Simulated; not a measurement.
# λ, α²F and ρ(T) of Pd(111) film of 3 layers, part 3 of 4

Wanted: the electron–phonon coupling λ, α²F(ω) and the phonon-limited resistivity of Pd(111) film of 3 layers, on meshes from cheap to dear.

DFT LDA, scalar-relativistic, plane waves, PAW.

So far. Step 4 (Lattice stability: q 2×2×1, k 8×8×1): Among the solved wavevectors the lowest mode, translations apart, is 30.3 cm⁻¹, so these are real on this k mesh. Step 5 (Electron–phonon run: q 2×2×1, k 8×8×1, scattering …): The run stops because a mode is imaginary on the scattering mesh, where no scattering rate is defined; denser k meshes, other smearings and, between solved wavevectors, finer q meshes show whether the instability is real.

### 6. Electron–phonon run: q 3×3×1, k 9×9×1, scattering 18×18×1

The next rung changes the q mesh, which sets the reach of the force constants and couplings; the k mesh of the density and its response; the scattering mesh, which samples the Fermi surface.

Contents of input.yaml:

```yaml
crystal:
  lattice:
    - [2.6436031645, -2.7744e-06, 0.0]
    - [-1.3217991796, 2.2894288852, 0.0]
    - [0.0, 0.0, 32.7835731424]
  atoms:
    - { symbol: Pd, position: [0.0, 0.0, 0.1668653671] }
    - { symbol: Pd, position: [0.3333333333, 0.6666666667, 0.2362736657] }
    - { symbol: Pd, position: [0.6666666667, 0.3333333333, 0.3056819643] }
  periodic: [true, true, false]
kpoints:
  mp_grid: { grid: [9, 9, 1] }
hamiltonian:
  xc: lda
scf:
  occupations: { method: methfessel_paxton, width: 0.2 }
output:
  eigenvalues: true
phonons:
  method: dfpt
  qmesh: [3, 3, 1]
  temperatures: { t_max: 1000, t_step: 50 }
  qpath:
    path:
      - [0.0, 0.0, 0.0]
      - [0.5, 0.0, 0.0]
      - [0.33333333, 0.33333333, 0.0]
      - [0.0, 0.0, 0.0]
    npoints: 10
  electrical_resistivity:
    mesh: [18, 18, 1]
    temperatures: [20.0, 50.0, 77.0, 100.0, 150.0, 200.0, 300.0, 400.0, 600.0, 800.0]
```

Started as:

```bash
$ dft run input.yaml --threads 4 --pin off --max-ram 16384MiB --backend cpu --events-out ev --progress --plain --runs-dir out
```

Numbers of over 12 decimals in the logs are rounded to 6 here.

Log:

```text
[...]
Crystal: 3 atoms, lattice volume = 198.417 Å³
Basis set: ecut = 420 eV, 3955 PW (Γ), exchange–correlation on 36×36×450 points (8 copies of the dense FFT grid, shifted against one another)
Bands: 33, of which v1, the nominal top of the filled ones, is band 27 counted from 1 (26 counted from 0)
Symmetry: 12 space group operations
k-points: 12 of 81 (irreducible under 6 space group operations, time reversal used)
[...]
SCF iter   1: F=—  HF=-20532.372973 eV  |F-HF|=—  |Δ(HF+E_count)|=         —  Δρ=1.13e-2  dr2=6.33e-1  ethr=1.77e-3  ⟨swp⟩=14.7  Hψ=3064  notcnv=0
[...]
SCF iter  16: F=-20532.314484 eV  HF=-20532.314484 eV  |F-HF|=1.75e-10  |Δ(HF+E_count)|=  8.00e-11  S|Δr|=    0.00e0  Δρ=3.14e-8  dr2=2.30e-12  ethr=1.00e-12  ⟨swp⟩=23.0  Hψ=3604  notcnv=0
SCF 1 converged in 16 iterations: F = -20532.314484 eV  dr2 = 2.30e-12
[...]
WARN: eigensolver did not converge (k=5): 1 band(s) unlocked after 2 eigensolves, warm-restarted (20 sweeps on the last) at ethr=2.18e-12 eV (storage-precision floor; scheduled 1.00e-12 eV) (lowest unlocked band 32, counted from 0; max residual 1.14e-5 eV among the unlocked bands, 1.14e-5 eV over every band; other slots of this pass that fall short are told together in one closing line; warning suppressed until the next SCF loop or pass starts)
WARN: eigensolver did not converge in 4 slots of this pass, the one above among them; of largest residual over every band (k=10): 1 band(s) unlocked (lowest unlocked band 32, counted from 0; max residual 3.88e-4 eV among the unlocked bands, 3.88e-4 eV over every band); of lowest unlocked band (k=5): band 32
[...]
k-points: 12 of 81
SCF iter   1: F=—  HF=-20532.372973 eV  |F-HF|=—  |Δ(HF+E_count)|=         —  Δρ=1.13e-2  dr2=6.33e-1  ethr=1.77e-3  ⟨swp⟩=14.7  Hψ=3064  notcnv=0
[...]
SCF iter  16: F=-20532.314484 eV  HF=-20532.314484 eV  |F-HF|=1.16e-10  |Δ(HF+E_count)|=  1.02e-10  S|Δr|=    0.00e0  Δρ=3.12e-8  dr2=2.23e-12  ethr=1.00e-12  ⟨swp⟩=4.8  Hψ=1153  notcnv=0
SCF 2 converged in 16 iterations: F = -20532.314484 eV  dr2 = 2.23e-12
[...]
SCF converged after 16 iterations
[...]
Free energy (F): -20532.314484 eV
[...]
Internal energy: -20532.312632 eV  (E = F + TS)
E sigma→0 (E₀):  -20532.314021 eV
Entropy (-TS):   -0.001852 eV (-0.617 meV/atom)
Fermi energy:    -5.762113 eV
[...]
--- Band table (eV; the first three rows and the last of 12) ---
  k-point 0: bands = [... 23 lower, -6.8762, -6.8762, -6.2325, -6.2325, -5.9727, -5.8133, -5.8133, -4.6396, ... 2 higher]
  k-point 1: bands = [... 23 lower, -7.1672, -6.9959, -6.9167, -6.5049, -6.2680, -5.8153, -4.9696, -3.3289, ... 2 higher]
  k-point 2: bands = [... 23 lower, -7.4729, -7.2268, -6.9714, -6.3779, -6.1901, -5.8284, -3.7517, -1.3866, ... 2 higher]
  k-point 11: bands = [... 23 lower, -7.3189, -6.1551, -6.1551, -6.0678, 1.4832, 1.4832, 1.7242, 2.3916, ... 2 higher]
[...]
ASR residual: 4.121e-5 → 0.000e0 eV/Å²; symmetrization residual: 8.602e-7 eV/Å²
[...]
ASR residual per site (eV/Å²): 4.05e-5 2.12e-5 4.12e-5
  Γ frequencies (cm⁻¹): 0.00 0.00 0.00 32.45 32.45 79.10 79.10 122.77 212.23
--- Phonons (arbitrary-q DFPT): 3 irreducible q on the 3×3×1 mesh ---
[...]
interpolated dispersion: 31 rows × 9 modes
[...]
zero-point energy: 0.083733 eV/cell   skipped modes (ω ≤ 0): 3   left out of the sums: 4.57e-4 of the cell's modes: C_V's classical limit lies that fraction below 3 k_B per atom; for a crystal, a wire or a layer, F and S can be off by more, and a phonons.interpolated_qmesh denser along its periods is the remedy for the sampling
--- Electrical resistivity: potentials and phonons of a 3×3×1 supercell ---
  scattering by harmonic phonons alone, with no dipole-dipole term; scattering by other electrons, impurities, surfaces and spin disorder is left out, and so is spin–orbit coupling
  the resistivity is that of a variational response, whose dependence on the energy is improved iteratively
  tensors lie in the sheet's plane, the Hall coefficient along its normal; that, the resistivity and the plasma energy are of the whole cell, vacuum included; the cell is 32.784 Å high
  at the Fermi level of each mesh (of a tensor half of its trace):
           mesh   spin    states/(eV spin)  plasma energy (eV)         λ      λ_tr    ħω_log (meV)
        18×18×1                     2.0632              3.2384    0.3031    0.3322          11.567
          9×9×1                     2.2785              3.2583    0.3370    0.3668          10.856
  resistivity on the deck's mesh, µΩ·cm:
     T (K)       trace/2  mesh converged            xx            yy            zz    lowest order   relaxation time
     20.00     1.2860e-1              no     1.2860e-1     1.2860e-1      0.0000e0       2.4894e-1         1.7292e-1
     50.00      2.0346e0              no      2.0346e0      2.0346e0      0.0000e0        2.7429e0          2.0872e0
     77.00      5.4475e0              no      5.4475e0      5.4475e0      0.0000e0        6.4288e0          5.3606e0
    100.00      8.7283e0              no      8.7283e0      8.7283e0      0.0000e0        9.8980e0          8.4967e0
    150.00      1.5857e1              no      1.5857e1      1.5857e1      0.0000e0        1.7777e1          1.5346e1
    200.00      2.2676e1              no      2.2676e1      2.2676e1      0.0000e0        2.5770e1          2.1936e1
    300.00      3.5531e1              no      3.5531e1      3.5531e1      0.0000e0        4.1472e1          3.4434e1
    400.00      4.7785e1              no      4.7785e1      4.7785e1      0.0000e0        5.6681e1          4.6428e1
    600.00      7.0943e1              no      7.0943e1      7.0943e1      0.0000e0        8.5733e1          6.9443e1
    800.00      9.0541e1              no      9.0541e1      9.0541e1      0.0000e0        1.1258e2          8.9657e1
  sheet resistance at 20 K: 0.3923 Ω
  mean free path at 20 K (of a tensor half of its trace): 3221 nm by what each carries, 1540 by the Fermi surface alone
  Hall coefficient in a weak field at 20 K (along the normal): -1.900e-10 m³/C (as a tensor it moves by 15.8 % between the two finest meshes); by each state's relaxation time: (none: it, or that of a finer mesh, parts from a neighbouring mesh's by over half of the finer one's); by a constant relaxation time: 1.577e-10 m³/C
  sheet resistance at 50 K: 6.206 Ω
[...]
sheet resistance at 77 K: 16.62 Ω
[...]
sheet resistance at 100 K: 26.62 Ω
[...]
sheet resistance at 150 K: 48.37 Ω
[...]
sheet resistance at 200 K: 69.17 Ω
[...]
sheet resistance at 300 K: 108.4 Ω
[...]
sheet resistance at 400 K: 145.8 Ω
[...]
sheet resistance at 600 K: 216.4 Ω
[...]
sheet resistance at 800 K: 276.2 Ω
[...]
the resistivity times a path that all electrons share, by the Fermi surface of the deck's mesh alone (half of the trace): 1.981e-15 Ω·m²
  not converged in the mesh (λ; λ_tr; the resistivity at 20 K by 3.23 %; the resistivity at 50 K by 3.79 %; the resistivity at 77 K by 5.96 %; the resistivity at 100 K by 7.44 %; the resistivity at 150 K by 9.26 %; the resistivity at 200 K by 10.67 %; the resistivity at 300 K by 12.94 %; the resistivity at 400 K by 14.03 %; the resistivity at 600 K by 13.37 %; the resistivity at 800 K by 12.76 %): between neighbourin [...]
  vibrations of 9 cells: unjudged by the run; compare a larger repeat
  the changes of the potential over all sites missed a rigid shift's by 0.58 % (the site terms' by 0.00 %)
  at the force constants' own smearing the fine mesh and the k-points of their solves give squared frequencies that differ by 20.6 % of the larger at the most, at (0, 0, 0)
```

The job ended after 4.8 min (4 threads of Arm Neoverse V1, shared host; peak memory 2.2 GiB).

This step gave:

```yaml
zero_point_energy: 0.08373 eV/cell
share_of_imaginary_modes_in_the_plain_interpolation_between_solved_wavevectors: 0
highest_frequency_solved_or_plainly_interpolated: 254.9 cm⁻¹
cell_height: 32.78 Å
sheet_resistance_300k: 108.4 Ω/square, mean in the plane
resistivity_at_300_k: 35.53 μΩ cm, mean of the axes, of the whole cell with its vacuum
coupling_constant_lambda: 0.3031
density_of_states_at_the_fermi_level: 2.063 states/eV a spin and cell
log_mean_phonon_energy_omega_log: 11.57 meV
transport_coupling_constant_lambda_tr: 0.3322, 0.3322, 0 (xx, yy, zz)
drude_plasma_energy: 3.238, 3.238, 0 eV (xx, yy, zz), of the whole cell with its vacuum
second_moment_phonon_energy_omega: 15.53 meV, from the broadened α²F curve
```

Some states were left unconverged by the eigensolver. By its own test the run is not converged in the mesh. λ = 0.303 and 108 Ω per square at 300 K. The run's own test puts 13 % between its two finest meshes on the component of the resistivity at 300 K that moves most, so it is not converged. By the run's own test λ moves by 11 % between its two finest scattering meshes.

(Continued in part 4 of 4.)

[Logs are printed without paths, hosts, clocks, repeated set-up lines and the standing remarks that a program may print on its own settings, such as how far it seeks lower states.]

[Hosts, paths, dates, database ids (printed as entryN), source tags and the programs' standing remarks are cut or masked in the printed files.]
